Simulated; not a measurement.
Entries from a set of simulations; values are calculated unless marked as measured.

```xyz
5
Lattice="3.733 0.000 0.000 -1.866 3.233 0.000 0.000 0.000 6.086" Properties=species:S:1:pos:R:3 pbc="T T T" subject="Lattice dynamics of BeZn2P2 (built on the sites of a database entry of CaZn2P2)" method="DFT PBEsol, scalar-relativistic, plane waves, PAW" program="unnamed code" settings_of_one_run="cutoff 420 eV, 9×9×6 k-mesh, 3×3×2 q-mesh, Methfessel-Paxton occupations, smearing width 0.15 eV" cost="6 runs, 8.9 min in all on 8 threads of Arm Neoverse V2, shared host (the runs of this entry)" notes="The structure was built from a prototype and need not be the compound’s stable phase. The program’s warnings: phonon interpolation lacks quadrupole term and vibrations at or below zero. With no gap, or one that is small against the smearing, the frequencies hang on the k mesh and the smearing, most of all near Kohn anomalies. The starting cell was built on a prototype and not taken from a measurement, so the phase need not exist. These are harmonic frequencies at zero temperature: anharmonic shifts, linewidths and thermal expansion are left out." space_group_after_relaxation_within_0p01_a="P-3m1" volume_per_atom="14.7 Å³" electronic_character="no gap on this mesh" highest_optical_mode_at_the_zone_centre_no_lo_to_term="294 cm⁻¹" lowest_optical_zone_centre_mode="-156 cm⁻¹" lowest_mode_on_the_q_mesh_acoustic_modes_at_gamma_apart="-156 cm⁻¹" highest_frequency_on_the_path_or_at_a_solved_wavevector="335 cm⁻¹" imaginary_modes_on_the_3x3x2_q_mesh="yes"
Be    0.000    0.000    0.000
Zn    0.000    2.155    3.798
Zn    1.866    1.078    2.288
P     0.000    2.155    1.259
P     1.866    1.078    4.827
```

[Logs are printed without paths, hosts, clocks, repeated set-up lines and the standing remarks that a program may print on its own settings, such as how far it seeks lower states.]

[Hosts, paths, dates, database ids (printed as entryN), source tags and the programs' standing remarks are cut or masked in the printed files.]
